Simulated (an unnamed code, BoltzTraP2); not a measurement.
# Band extrema and thermoelectric coefficients of KScSe2 (invented, chalcopyrite type), part 2 of 3

Aim: where do the bands of KScSe2 (invented, chalcopyrite type) have their extrema, how heavy are electrons and holes, and what Seebeck coefficient follows?

unnamed code; DFT PBEsol, scalar-relativistic, plane waves, PAW.

So far, gap on the ground-state mesh (eV): step 2 (a first look on a coarse mesh) 1.51; step 3 (relaxing cell and atoms) 2.57.

## Step 4: Relaxing the structure

Gaps and masses hang on the geometry, which is therefore relaxed at this level first.

input.yaml

```yaml
crystal:
  lattice:
    - [-3.6878486631, 3.6878486631, 4.7512806384]
    - [3.6878486631, -3.6878486631, 4.7512806384]
    - [3.6878486631, 3.6878486631, -4.7512806384]
  atoms:
    - { symbol: K, position: [0.0, 0.0, 0.0] }
    - { symbol: K, position: [0.75, 0.25, 0.5] }
    - { symbol: Sc, position: [0.5, 0.5, 0.0] }
    - { symbol: Sc, position: [0.25, 0.75, 0.5] }
    - { symbol: Se, position: [0.375, 0.800831014, -0.074168986] }
    - { symbol: Se, position: [0.875, 0.449168986, 0.074168986] }
    - { symbol: Se, position: [0.199168986, 0.125, 0.574168986] }
    - { symbol: Se, position: [0.550831014, 0.625, 0.425831014] }
kpoints:
  mp_grid: { grid: [6, 6, 6] }
hamiltonian:
  xc: pbesol
scf:
  occupations: { method: gaussian, width: 0.02 }
output:
  forces: true
  stress: true
  eigenvalues: true
relax:
  adjacent_minimum: "off"
  f_tol: 0.005
  max_steps: 80
  cell: { stress_tol: 0.05 }
```

Run with:

```sh
> dft run input.yaml --threads 4 --pin off --max-ram 9216MiB --backend cpu --events-out ev --progress --plain --runs-dir out
```

Numbers of over 12 decimals in the logs are rounded to 6 here.

Output:

```text
[...]
Crystal: 8 atoms, lattice volume = 258.474 Å³
Basis set: ecut = 420 eV, 5055 PW (Γ), exchange–correlation on 96×96×96 points (8 copies of the dense FFT grid, shifted against one another)
Bands: 63, of which v1, the nominal top of the filled ones, is band 52 counted from 1 (51 counted from 0)
Symmetry: 8 space group operations
[...]
k-points: 30 of 216 (time reversal used)
[...]
- [3.686595, 3.686595, -4.741141]
  atoms:
    - { symbol: K, position: [0, 0, 0] }
    - { symbol: K, position: [0.750000, 0.25, 0.500000] }
    - { symbol: Sc, position: [0.500000, 0.500000, 0] }
    - { symbol: Sc, position: [0.25, 0.750000, 0.500000] }
    - { symbol: Se, position: [0.375, 0.800440, -0.074560] }
    - { symbol: Se, position: [0.875, 0.449560, 0.074560] }
    - { symbol: Se, position: [0.199560, 0.125000, 0.574560] }
    - { symbol: Se, position: [0.550440, 0.625, 0.425440] }
[key lines of the parts left out:]
SCF converged after 5 iterations
Free energy (F): -28963.037118 eV
Fermi energy:    5.248913 eV
P = ⅓ Tr σ = 0.0022 GPa (0.022 kbar)
```

Run time: 12 s. Hardware: 4 threads of AMD EPYC 9R45, shared host; peak memory 0.96 GiB.

Relaxation path:

| step | energy less that of the first step (eV) | largest force component (eV/Å) | pressure (GPa) | volume (Å³) |
| --- | --- | --- | --- | --- |
| 1 | 0.0000 | 0.0266 | -0.12 | 258.47 |
| 2 | -0.0004 | 0.0118 | 0.05 | 257.61 |
| 3 | -0.0005 | 0.0012 | 0.00 | 257.75 |
| 4* | -0.0004 | 0.0012 | 0.00 | 257.75 |

Relaxation steps marked * repeat the geometry before them on a plane-wave basis chosen anew for their cell, so energy and pressure can jump there.

Forces are held to the 8 operations that the run works with; a distortion that breaks them can't arise in this run.

| conventional cell, symmetrised | before | after | change |
| --- | --- | --- | --- |
| a (Å) | 7.376 | 7.373 | -0.0 % |
| b (Å) | 7.376 | 7.373 | -0.0 % |
| c (Å) | 9.503 | 9.482 | -0.2 % |
| volume (Å³/atom) | 32.31 | 32.22 | -0.3 % |

This step gave:

```
free energy                  : -28963.0371 eV
pressure                     : 0.002163 GPa
volume per atom              : 32.22 Å³
gap on the ground-state mesh : 2.572 eV
```

## Step 5: Tight relaxation

The runs that follow take small differences, which need a base closer to rest than an ordinary relaxation gives.

input.yaml

```yaml
crystal:
  lattice:
    - [-3.6865953172, 3.6865953172, 4.7411407901]
    - [3.6865953172, -3.6865953172, 4.7411407901]
    - [3.6865953172, 3.6865953172, -4.7411407901]
  atoms:
    - { symbol: K, position: [0.0, 0.0, 0.0] }
    - { symbol: K, position: [0.75, 0.25, 0.5] }
    - { symbol: Sc, position: [0.5, 0.5, 0.0] }
    - { symbol: Sc, position: [0.25, 0.75, 0.5] }
    - { symbol: Se, position: [0.375, 0.8004397757, -0.0745602243] }
    - { symbol: Se, position: [0.875, 0.4495602243, 0.0745602243] }
    - { symbol: Se, position: [0.1995602243, 0.125, 0.5745602243] }
    - { symbol: Se, position: [0.5504397757, 0.625, 0.4254397757] }
kpoints:
  mp_grid: { grid: [6, 6, 6] }
hamiltonian:
  xc: pbesol
scf:
  occupations: { method: fixed }
output:
  forces: true
  stress: true
  eigenvalues: true
relax:
  adjacent_minimum: "off"
  f_tol: 0.001
  max_steps: 60
  cell: { stress_tol: 0.01 }
```

Output:

```text
[...]
Crystal: 8 atoms, lattice volume = 257.747 Å³
Basis set: ecut = 420 eV, 5055 PW (Γ), exchange–correlation on 96×96×96 points (8 copies of the dense FFT grid, shifted against one another)
Bands: 63, of which v1, the nominal top of the filled ones, is band 52 counted from 1 (51 counted from 0)
Symmetry: 8 space group operations
[...]
k-points: 30 of 216 (time reversal used)
[...]
- [3.690034, -3.690034, 4.723591]
    - [3.690034, 3.690034, -4.723591]
  atoms:
    - { symbol: K, position: [0, 0, 0] }
    - { symbol: K, position: [0.75, 0.25, 0.5] }
    - { symbol: Sc, position: [0.5, 0.5, 0] }
    - { symbol: Sc, position: [0.25, 0.75, 0.5] }
    - { symbol: Se, position: [0.375, 0.800574, -0.074426] }
    - { symbol: Se, position: [0.875, 0.449426, 0.074426] }
    - { symbol: Se, position: [0.199426, 0.125000, 0.574426] }
    - { symbol: Se, position: [0.550574, 0.625, 0.425574] }
[key lines of the parts left out:]
SCF converged after 7 iterations
Free energy (F): -28963.037187 eV
Fermi energy:    3.985761 eV
P = ⅓ Tr σ = -0.0022 GPa (-0.022 kbar)
```

Wall time 14 s (4 threads); peak memory 0.96 GiB; 53 s of CPU time.

The steps of the relaxation:

| step | energy less that of the first step (eV) | largest force component (eV/Å) | pressure (GPa) | volume (Å³) |
| --- | --- | --- | --- | --- |
| 1 | 0.0000 | 0.0012 | 0.00 | 257.75 |
| 2 | 0.0000 | 0.0001 | 0.00 | 257.68 |
| 3 | -0.0001 | 0.0000 | 0.00 | 257.27 |
| 4* | -0.0001 | 0.0000 | 0.00 | 257.27 |

Relaxation steps marked * repeat the geometry before them on a plane-wave basis chosen anew for their cell, so energy and pressure can jump there.

The run keeps the 8 symmetry operations that it works with, so distortions that break them were not tested.

| conventional cell, symmetrised | before | after | change |
| --- | --- | --- | --- |
| a (Å) | 7.373 | 7.380 | +0.1 % |
| b (Å) | 7.373 | 7.380 | +0.1 % |
| c (Å) | 9.482 | 9.447 | -0.4 % |
| volume (Å³/atom) | 32.22 | 32.16 | -0.2 % |

Final coordinates:

```cif
data_structure
_symmetry_space_group_name_H-M 'P 1'
_symmetry_Int_Tables_number 1
_cell_length_a 7.0388
_cell_length_b 7.0388
_cell_length_c 7.0388
_cell_angle_alpha 116.766
_cell_angle_beta 116.766
_cell_angle_gamma 95.700
_cell_volume 257.27
loop_
_atom_site_label
_atom_site_type_symbol
_atom_site_fract_x
_atom_site_fract_y
_atom_site_fract_z
_atom_site_occupancy
K1 K 0.00000 0.00000 0.00000 1
K2 K 0.75000 0.25000 0.50000 1
Sc3 Sc 0.50000 0.50000 0.00000 1
Sc4 Sc 0.25000 0.75000 0.50000 1
Se5 Se 0.37500 0.80057 0.92557 1
Se6 Se 0.87500 0.44943 0.07443 1
Se7 Se 0.19943 0.12500 0.57443 1
Se8 Se 0.55057 0.62500 0.42557 1
```

This step gave:

| Quantity | Value |
| --- | --- |
| free energy | -28963.0372 eV |
| pressure | -0.002182 GPa |
| volume per atom | 32.16 Å³ |
| gap on the ground-state mesh | 2.559 eV |
| direct gap on the ground-state mesh | 2.795 eV |

The cell shrank by 0.2 % in volume.

## Step 6: Bands over the whole zone

A mesh of 10×10×10 points at fixed density shows where the extrema lie and feeds the interpolation.

input.yaml

```yaml
crystal:
  lattice:
    - [-3.6900335383, 3.6900335383, 4.7235909299]
    - [3.6900335383, -3.6900335383, 4.7235909299]
    - [3.6900335383, 3.6900335383, -4.7235909299]
  atoms:
    - { symbol: K, position: [0.0, 0.0, 0.0] }
    - { symbol: K, position: [0.75, 0.25, 0.5] }
    - { symbol: Sc, position: [0.5, 0.5, 0.0] }
    - { symbol: Sc, position: [0.25, 0.75, 0.5] }
    - { symbol: Se, position: [0.375, 0.8005741275, -0.0744258725] }
    - { symbol: Se, position: [0.875, 0.4494258725, 0.0744258725] }
    - { symbol: Se, position: [0.1994258725, 0.125, 0.5744258725] }
    - { symbol: Se, position: [0.5505741275, 0.625, 0.4255741275] }
kpoints:
  mp_grid: { grid: [6, 6, 6] }
  band_path:
    path:
      - [[0.0, 0.0, 0.0], [0.0, 0.0, 0.5], [0.25, 0.25, 0.25], [0.0, 0.5, 0.0], [0.0, 0.0, 0.0], [0.5, 0.5, -0.5], [0.40256541, 0.59743459, -0.40256541]]
      - [[-0.40256541, 0.40256541, 0.40256541], [0.0, 0.0, 0.0]]
      - [[0.0, 0.0, 0.5], [-0.30513082, 0.30513082, 0.5]]
      - [[0.5, 0.5, -0.30513082], [0.5, 0.5, -0.5]]
    npoints: 8
hamiltonian:
  xc: pbesol
scf:
  occupations: { method: gaussian, width: 0.01 }
  n_extra_bands: 14
output:
  eigenvalues: true
  boltztrap: { nscf_kmesh: [10, 10, 10] }
checkpoint:
  read: start.run
  write: ck
  compress: false
  write_wavefunctions: false
  write_every: 100000
```

Output:

```text
Warning: checkpoint.read: basis.xc_grid differs: saved 2, current 1 (points along each axis for each point of the dense box; where the key is left out runs that use forces, runs that use the stress, dielectric runs by a finite field, finite-displacement phonons, runs of phonons.displacement_patterns under a GGA or a meta-GGA, phonons by method: dfpt, dielectric runs by the response, runs on support functions, runs on [...]
[...]
Crystal: 8 atoms, lattice volume = 257.272 Å³
Basis set: ecut = 420 eV, 5047 PW (Γ)
Bands: 66, of which v1, the nominal top of the filled ones, is band 52 counted from 1 (51 counted from 0)
Symmetry: 8 space group operations
[...]
k-points: 30 of 216 (time reversal used)
[...]
SCF iter   3: F=-28963.037204 eV  HF=-28963.037204 eV  |F-HF|=2.91e-11  |Δ(HF+E_count)|=  2.91e-11  Δρ=1.91e-7  dr2=4.18e-11  ethr=1.00e-12  ⟨swp⟩=1.0  Hψ=4080  notcnv=0
SCF 1 converged in 3 iterations: F = -28963.037204 eV  dr2 = 4.18e-11
[...]
NSCF: frozen V_eff on 76 k-points
[...]
SCF converged after 3 iterations
Free energy (F): -28963.037204 eV
[...]
Internal energy: -28963.037204 eV  (E = F + TS)
E sigma→0 (E₀):  -28963.037204 eV
Fermi energy:    5.265373 eV
[...]
--- Band table (eV; the first three rows and the last of 30) ---
  k-point 0: bands = [... 48 lower, 3.2498, 3.3108, 3.7500, 3.7500, 6.5450, 6.7090, 6.9961, 6.9961, ... 10 higher]
  k-point 1: bands = [... 48 lower, 3.2400, 3.3845, 3.6814, 3.8027, 6.6168, 6.7620, 6.9150, 6.9251, ... 10 higher]
  k-point 2: bands = [... 48 lower, 3.3664, 3.5492, 3.6297, 3.7634, 6.7894, 6.7899, 6.9237, 7.0983, ... 10 higher]
  k-point 29: bands = [... 48 lower, 3.5119, 3.5119, 3.9858, 3.9858, 6.8216, 6.8216, 7.1293, 7.1293, ... 10 higher]
```

The job ended after 18 s (4 threads; peak memory 1.4 GiB; 71 s of CPU time).

Numbers from this step:

```yaml
energy_per_atom: -3620.3797 eV
```

The electronic bands at the labelled points (eV, zero at the Fermi level of the run; v1 is the highest filled band, c1 the lowest empty one):

| point | v4 | v3 | v2 | v1 | c1 | c2 | c3 | c4 |
| --- | --- | --- | --- | --- | --- | --- | --- | --- |
| Γ | -2.02 | -1.96 | -1.51 | -1.51 | 1.28 | 1.44 | 1.73 | 1.73 |
| halfway | -1.98 | -1.79 | -1.63 | -1.46 | 1.43 | 1.52 | 1.64 | 1.70 |
| X | -1.75 | -1.75 | -1.60 | -1.60 | 1.55 | 1.55 | 1.92 | 1.92 |
| halfway | -1.76 | -1.76 | -1.64 | -1.64 | 1.59 | 1.59 | 1.89 | 1.89 |
| P | -1.78 | -1.78 | -1.68 | -1.68 | 1.63 | 1.63 | 1.86 | 1.86 |
| halfway | -1.78 | -1.78 | -1.61 | -1.58 | 1.50 | 1.61 | 1.76 | 1.87 |
| N | -1.85 | -1.77 | -1.53 | -1.49 | 1.42 | 1.53 | 1.75 | 1.86 |
| halfway | -2.03 | -1.87 | -1.52 | -1.48 | 1.40 | 1.50 | 1.67 | 1.70 |
| Γ | -2.02 | -1.96 | -1.51 | -1.51 | 1.28 | 1.44 | 1.73 | 1.73 |
| halfway | -2.12 | -1.73 | -1.45 | -1.45 | 1.44 | 1.52 | 1.79 | 1.79 |
| M | -1.75 | -1.75 | -1.28 | -1.28 | 1.56 | 1.56 | 1.86 | 1.86 |
| halfway | -1.76 | -1.75 | -1.31 | -1.28 | 1.55 | 1.59 | 1.77 | 1.87 |
| S | -1.78 | -1.74 | -1.41 | -1.28 | 1.54 | 1.69 | 1.69 | 1.87 |
| jump to S0 | -1.78 | -1.74 | -1.41 | -1.28 | 1.54 | 1.69 | 1.69 | 1.87 |
| halfway | -1.87 | -1.85 | -1.61 | -1.39 | 1.45 | 1.50 | 1.66 | 1.73 |
| Γ | -2.02 | -1.96 | -1.51 | -1.51 | 1.28 | 1.44 | 1.73 | 1.73 |
| jump to X | -1.75 | -1.75 | -1.60 | -1.60 | 1.55 | 1.55 | 1.92 | 1.92 |
| halfway | -1.76 | -1.76 | -1.53 | -1.53 | 1.58 | 1.58 | 1.84 | 1.84 |
| R | -1.76 | -1.76 | -1.39 | -1.39 | 1.63 | 1.63 | 1.74 | 1.74 |
| jump to G | -1.76 | -1.76 | -1.39 | -1.39 | 1.63 | 1.63 | 1.74 | 1.74 |
| halfway | -1.75 | -1.75 | -1.31 | -1.31 | 1.59 | 1.59 | 1.77 | 1.77 |
| M | -1.75 | -1.75 | -1.28 | -1.28 | 1.56 | 1.56 | 1.86 | 1.86 |

On this path the gap is indirect, 2.56 eV, with the valence top between M and S and the conduction bottom at Γ. The least direct gap is 2.79 eV.

## Step 7: Search between mesh points

An extremum need not lie on a mesh point. Small steps around each candidate give slope and curvature, and a Newton step moves towards the true extremum.

input.yaml, the sections that differ from step 6:

```yaml
kpoints:
  mp_grid: { grid: [6, 6, 6] }
output:
  eigenvalues: true
  eigenstates:
    kpoints:
      - [0.4, -0.4, 0.4]
      - [0.368275979, -0.368275979, 0.431724021]
      - [0.431724021, -0.431724021, 0.431724021]
      - [0.440609739, -0.359390261, 0.359390261]
      - [0.4, -0.4, 0.444864541]
      - [0.355135459, -0.355135459, 0.4]
      - [0.406283151, -0.348852308, 0.393716849]
      - [0.348852308, -0.406283151, 0.451147692]
      - [0.451147692, -0.393716849, 0.393716849]
      - [0.393716849, -0.451147692, 0.451147692]
      - [0.431724021, -0.431724021, 0.368275979]
      - [0.368275979, -0.368275979, 0.368275979]
      - [0.359390261, -0.440609739, 0.440609739]
      - [0.4, -0.4, 0.355135459]
      - [0.444864541, -0.444864541, 0.4]
      - [0.393716849, -0.451147692, 0.406283151]
      - [0.451147692, -0.393716849, 0.348852308]
      - [0.348852308, -0.406283151, 0.406283151]
      - [0.406283151, -0.348852308, 0.348852308]
# crystal, hamiltonian, scf, checkpoint: as in step 6
```

Output:

```text
[...]
Crystal: 8 atoms, lattice volume = 257.272 Å³
Basis set: ecut = 420 eV, 5047 PW (Γ)
Bands: 66, of which v1, the nominal top of the filled ones, is band 52 counted from 1 (51 counted from 0)
Symmetry: 8 space group operations
[...]
k-points: 30 of 216 (time reversal used)
[...]
SCF iter   3: F=-28963.037204 eV  HF=-28963.037204 eV  |F-HF|=2.91e-11  |Δ(HF+E_count)|=  2.91e-11  Δρ=1.91e-7  dr2=4.18e-11  ethr=1.00e-12  ⟨swp⟩=1.0  Hψ=4080  notcnv=0
SCF 1 converged in 3 iterations: F = -28963.037204 eV  dr2 = 4.18e-11
[...]
SCF converged after 3 iterations
Free energy (F): -28963.037204 eV
[...]
Internal energy: -28963.037204 eV  (E = F + TS)
E sigma→0 (E₀):  -28963.037204 eV
Fermi energy:    5.265373 eV
[...]
--- Band table (eV; the first three rows and the last of 30) ---
  k-point 0: bands = [... 48 lower, 3.2498, 3.3108, 3.7500, 3.7500, 6.5450, 6.7090, 6.9961, 6.9961, ... 10 higher]
  k-point 1: bands = [... 48 lower, 3.2400, 3.3845, 3.6814, 3.8027, 6.6168, 6.7620, 6.9150, 6.9251, ... 10 higher]
  k-point 2: bands = [... 48 lower, 3.3664, 3.5492, 3.6297, 3.7634, 6.7894, 6.7899, 6.9237, 7.0983, ... 10 higher]
  k-point 29: bands = [... 48 lower, 3.5119, 3.5119, 3.9858, 3.9858, 6.8216, 6.8216, 7.1293, 7.1293, ... 10 higher]
```

Elapsed: 4.6 s, on 4 threads; peak memory 0.91 GiB; 18 s of CPU time.

## Step 8: Search between mesh points

input.yaml, the sections that differ from step 7:

```yaml
output:
  eigenvalues: true
  eigenstates:
    kpoints:
      - [0.408787455, -0.408787455, 0.408787455]
      - [0.398212781, -0.398212781, 0.419362129]
      - [0.419362129, -0.419362129, 0.419362129]
      - [0.422324035, -0.395250876, 0.395250876]
      - [0.408787455, -0.408787455, 0.423742302]
      - [0.393832608, -0.393832608, 0.408787455]
      - [0.410881839, -0.391738224, 0.406693071]
      - [0.391738224, -0.410881839, 0.425836686]
      - [0.425836686, -0.406693071, 0.406693071]
      - [0.406693071, -0.425836686, 0.425836686]
      - [0.419362129, -0.419362129, 0.398212781]
      - [0.398212781, -0.398212781, 0.398212781]
      - [0.395250876, -0.422324035, 0.422324035]
      - [0.408787455, -0.408787455, 0.393832608]
      - [0.423742302, -0.423742302, 0.408787455]
      - [0.406693071, -0.425836686, 0.410881839]
      - [0.425836686, -0.406693071, 0.391738224]
      - [0.391738224, -0.410881839, 0.410881839]
      - [0.410881839, -0.391738224, 0.391738224]
# crystal, kpoints, hamiltonian, scf, checkpoint: as in step 7
```

Output:

```text
[...]
Crystal: 8 atoms, lattice volume = 257.272 Å³
Basis set: ecut = 420 eV, 5047 PW (Γ)
Bands: 66, of which v1, the nominal top of the filled ones, is band 52 counted from 1 (51 counted from 0)
Symmetry: 8 space group operations
[...]
k-points: 30 of 216 (time reversal used)
[...]
--- Band table (eV; the first three rows and the last of 30) ---
  k-point 0: bands = [... 48 lower, 3.2498, 3.3108, 3.7500, 3.7500, 6.5450, 6.7090, 6.9961, 6.9961, ... 10 higher]
  k-point 1: bands = [... 48 lower, 3.2400, 3.3845, 3.6814, 3.8027, 6.6168, 6.7620, 6.9150, 6.9251, ... 10 higher]
  k-point 2: bands = [... 48 lower, 3.3664, 3.5492, 3.6297, 3.7634, 6.7894, 6.7899, 6.9237, 7.0983, ... 10 higher]
  k-point 29: bands = [... 48 lower, 3.5119, 3.5119, 3.9858, 3.9858, 6.8216, 6.8216, 7.1293, 7.1293, ... 10 higher]
[key lines of the parts left out:]
SCF converged after 3 iterations
Free energy (F): -28963.037204 eV
Fermi energy:    5.265373 eV
```

Wall time 4.5 s (4 threads); peak memory 0.91 GiB.

## Step 9: Effective masses

The curvature is taken from levels at small steps around each extremum, in 13 directions and at two step lengths.

input.yaml, the sections that differ from step 8:

```yaml
output:
  eigenvalues: true
  eigenstates:
    kpoints:
      - [0.0, 0.0, 0.0]
      - [-0.004698297, 0.004698297, 0.004698297]
      - [0.004698297, -0.004698297, 0.004698297]
      - [0.006014263, 0.006014263, -0.006014263]
      - [0.0, 0.0, 0.006644395]
      - [-0.006644395, 0.006644395, 0.0]
      - [0.000930529, 0.007574923, -0.000930529]
      - [-0.007574923, -0.000930529, 0.007574923]
      [... 151 more points cut here ...]
# crystal, kpoints, hamiltonian, scf, checkpoint: as in step 8
```

Output:

```text
[...]
Crystal: 8 atoms, lattice volume = 257.272 Å³
Basis set: ecut = 420 eV, 5047 PW (Γ)
Bands: 66, of which v1, the nominal top of the filled ones, is band 52 counted from 1 (51 counted from 0)
Symmetry: 8 space group operations
[...]
k-points: 30 of 216 (time reversal used)
[...]
SCF iter   3: F=-28963.037204 eV  HF=-28963.037204 eV  |F-HF|=2.91e-11  |Δ(HF+E_count)|=  2.91e-11  Δρ=1.91e-7  dr2=4.18e-11  ethr=1.00e-12  ⟨swp⟩=1.0  Hψ=4080  notcnv=0
SCF 1 converged in 3 iterations: F = -28963.037204 eV  dr2 = 4.18e-11
[...]
SCF converged after 3 iterations
Free energy (F): -28963.037204 eV
[...]
Internal energy: -28963.037204 eV  (E = F + TS)
E sigma→0 (E₀):  -28963.037204 eV
Fermi energy:    5.265373 eV
[...]
--- Band table (eV; the first three rows and the last of 30) ---
  k-point 0: bands = [... 48 lower, 3.2498, 3.3108, 3.7500, 3.7500, 6.5450, 6.7090, 6.9961, 6.9961, ... 10 higher]
  k-point 1: bands = [... 48 lower, 3.2400, 3.3845, 3.6814, 3.8027, 6.6168, 6.7620, 6.9150, 6.9251, ... 10 higher]
  k-point 2: bands = [... 48 lower, 3.3664, 3.5492, 3.6297, 3.7634, 6.7894, 6.7899, 6.9237, 7.0983, ... 10 higher]
  k-point 29: bands = [... 48 lower, 3.5119, 3.5119, 3.9858, 3.9858, 6.8216, 6.8216, 7.1293, 7.1293, ... 10 higher]
```

Elapsed: 18 s, on 4 threads; peak memory 1.6 GiB; 71 s of CPU time.

This step gave:

```yaml
gap: 2.556 eV
least_direct_gap_at_the_extrema: 2.795 eV
```

Principal masses from central differences at 0.008 and 0.03 1/Å; none where several bands meet, where no mass tensor could be fitted or where the gap at the point is too small for a parabola. Band extrema:

| band | point | k1 | k2 | k3 | valleys in the zone | degeneracy | E - E_VBM (eV) | direct gap there (eV) | m1 (m_e) | m2 (m_e) | m3 (m_e) | DOS mass of one valley (m_e) | conductivity mass (m_e) | non-parabolicity (1/eV) |
| --- | --- | --- | --- | --- | --- | --- | --- | --- | --- | --- | --- | --- | --- | --- |
| conduction | Γ | 0 | 0 | 0 | 1 | 1 | 2.556 | 2.795 | 1.57 | 1.81 | 1.81 | 1.73 | 1.72 | - |
| conduction | N | 0 | -0.5 | 0 | 4 | 1 | 2.692 | 2.91 | 1.31 | 1.7 | 3.81 | 2.04 | 1.86 | - |
| valence | (-0.59,-0.41,0.41) | 0.409 | -0.409 | 0.409 | 4 | 1 | 0 | 2.819 | 0.794 | 1.47 | 8.69 | 2.16 | 1.46 | - |

Cartesian directions of the cell. Directional masses, by row:

| band | point | branch from the edge | offset from the edge (eV) | m along 100 (m_e) | m along 010 (m_e) | m along 001 (m_e) | m along 110 (m_e) | m along 101 (m_e) | m along 011 (m_e) | m along 111 (m_e) |
| --- | --- | --- | --- | --- | --- | --- | --- | --- | --- | --- |
| conduction | Γ | 1 | 0 | 1.81 | 1.81 | 1.58 | 1.81 | 1.68 | 1.68 | 1.72 |
| conduction | N | 1 | 0 | 1.86 | 1.69 | 2.04 | 1.78 | 3.8 | 1.86 | 2.69 |
| conduction | N | 2 | 0.1151 | - | 1.97 | - | 5.78 | - | 5.53 | - |
| valence | (-0.59,-0.41,0.41) | 1 | 0 | 0.794 | 8.75 | 1.47 | 1.45 | 1.03 | 2.51 | 1.46 |
| valence | (-0.59,-0.41,0.41) | 2 | 0.1175 | - | 1.47 | 2 | 4.15 | 6.56 | 1.7 | 3.06 |

The refined gap is 2.556 eV, within a few meV of the value on the ground-state mesh.

(Part 2 of 3 ends here.)

[Launcher and loader lines and one remark on files are left out of these logs.]

[Logs are printed without paths, hosts, clocks, repeated set-up lines and the standing remarks that a program may print on its own settings, such as how far it seeks lower states.]

[Hosts, paths, dates, database ids (printed as entryN), source tags and the programs' standing remarks are cut or masked in the printed files.]
